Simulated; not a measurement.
# Random alloy of the zinc-blende GaP-GaAs line, x = 0.125 (64 atoms): relaxation and levels of theory

Which bonds does the relaxation leave, and how do the Kohn-Sham gap, forces and pressure change with k-mesh and functional?

Calculated with an electronic-structure code: Kohn-Sham DFT, PBE, PAW (set soft_2), plane waves; cutoff 420 eV, Γ point, fermi-dirac smearing of 0.025 eV.

**The cell**

The cell holds 64 atoms: 32 Ga, 28 P and 4 As. Its edges and angles: a = 11.080 Å, b = 11.080 Å, c = 11.080 Å, α = 90.0°, β = 90.0°, γ = 90.0°. It derives from GaP (zinc-blende GaP-GaAs) and GaAs, repeated 2×2×2. Zinc-blende GaP-GaAs: 64 atoms, 4 of 32 P sites given to As at random, cell and internal coordinates interpolated linearly between the end members (Vegard's rule); not relaxed, displaced by a Gaussian of 0.02 Å. Lattice constants are starting values near those of PBE.

Cell and atoms were relaxed with PBE. The walk converged after 3 steps by the program's count, with a largest force component of 0.0153 eV/Å; it began at an r.m.s. force component of 0.33 eV/Å. The edges went from 11.080, 11.080, 11.080 to 11.086, 11.085, 11.087 Å, and the volume from 21.254 to 21.289 Å³ an atom (+0.2 %).

The input of the reference single point:

```yaml
crystal:
  lattice:
    - [11.08602, -0.00323, 0.00109]
    - [-0.00323, 11.08545, 0.00118]
    - [0.00109, 0.00118, 11.08686]
  atoms:
    - { symbol: Ga, position: [0.0006, 0.9988, 0.99972] }
    - { symbol: P, position: [0.12525, 0.12348, 0.12426] }
    - { symbol: Ga, position: [0.99718, 0.24612, 0.2473] }
    - { symbol: As, position: [0.1268, 0.3737, 0.37419] }
    [... 58 atom lines left out ...]
    - { symbol: Ga, position: [0.74616, 0.75422, 0.50313] }
    - { symbol: P, position: [0.87499, 0.87584, 0.62633] }
kpoints:
  mp_grid: { grid: [1, 1, 1] }
hamiltonian:
  xc: pbe
scf:
  occupations: { method: fermi_dirac, width: 0.025 }
output:
  forces: true
  stress: true
  populations: true
  dos:
    method: { smearing: { sigma: 0.08 } }
    de: 0.05
    projected: { site_lists: { As: [As], Ga: [Ga], P: [P] } }
  eigenvalues: true
  write_density: true
  write_potential: true
  volumetric_format: npy
```

**Bonds after relaxation**

Bonds by pair of elements; cutoffs follow the first minimum of g(r), held within bounds set by covalent radii, and pairs that aren't listed don't count as bonded:

```
pair A-B  cutoff (Å)  bonds  mean length (Å)  spread (Å)  shortest (Å)  B about A  A about B
    Ga-P        2.83    112             2.39       0.006          2.38        3.5          4
   Ga-As        2.88     16             2.45       0.006          2.44        0.5          4
```

How many atoms have how many bonded neighbours:

```
element  mean   4
     As     4   4
     Ga     4  32
      P     4  28
```

**Levels of theory**

Single points at the relaxed geometry:

```
functional  k-mesh  Kohn-Sham gap (eV)  pressure (GPa)  r.m.s. force component (eV/Å)  SCF cycles     time
       PBE   1×1×1               1.309            0.00                          0.005           8     48 s
       PBE   2×2×2               1.322           -0.33                          0.008           8  5.1 min
     HSE06   1×1×1               2.236           -1.89                          0.012          23   10 min
    r2SCAN   1×1×1               1.756           -2.47                          0.013           9     88 s
    PBEsol   1×1×1               1.228           -2.86                          0.008           8     34 s
```

The gap is that between the highest filled and lowest empty Kohn-Sham level on the run's k-points. Cutoffs: 420 eV for PBE, HSE06 and PBEsol; 500 eV for r2SCAN. Times come from shared hosts and are rough.

**Findings**

The Kohn-Sham gap is 1.31 eV with PBE on the 1×1×1 mesh and 1.32 eV on 2×2×2. On the 1×1×1 mesh HSE06 changes the gap by +0.93 eV against PBE. Carrying that shift over to the 2×2×2 mesh gives 1.32 + 0.93 = 2.25 eV, an estimate that takes the shift to be alike at all k-points. On the reference's mesh the gap changes with r2SCAN by +0.45 eV and PBEsol by -0.08 eV. Against the reference the pressure changes with HSE06 by -1.9 GPa, r2SCAN by -2.5 GPa and PBEsol by -2.9 GPa; a negative change means a smaller volume than PBE would take. The denser mesh moves the energy by -77.1 meV/atom and the pressure by -0.33 GPa, so the reference mesh, on which the relaxation ran, isn't converged.

Limits: All single points share the geometry relaxed with PBE. One random arrangement of the atoms on their sites. In some runs the program notes that it cut back its work space to fit the memory limit, the exchange threshold is loose for the stress and the SCF threshold is loose for the stress. Spin–orbit coupling is left out; it splits the top valence bands of compounds with Ge, As, Se, Sb or Te and narrows their gaps.

Wall times in the study that this comes from, which may hold more runs than are used here (Ga8AsP7, 64 atoms), all on 4 threads of Intel Xeon at 2.50GHz (Skylake/Cascade Lake), shared host:

| run | level | k-mesh | cutoff | wall time |
| --- | --- | --- | --- | --- |
| SCF | PBE | 1×1×1 | 420 eV | 24 s |
| cell relaxation | PBE | 1×1×1 | 420 eV | 2 min |
| SCF and DOS | PBE | 1×1×1 | 420 eV | 48 s |
| SCF and DOS | PBE | 2×2×2 | 420 eV | 5.1 min |
| SCF and DOS | HSE06 | 1×1×1 | 420 eV | 10 min |
| SCF and DOS | r2SCAN | 1×1×1 | 500 eV | 88 s |
| SCF and DOS | PBEsol | 1×1×1 | 420 eV | 34 s |

[Logs are printed without paths, hosts, clocks, repeated set-up lines and the standing remarks that a program may print on its own settings, such as how far it seeks lower states.]

[Hosts, paths, dates, database ids (printed as entryN), source tags and the programs' standing remarks are cut or masked in the printed files.]
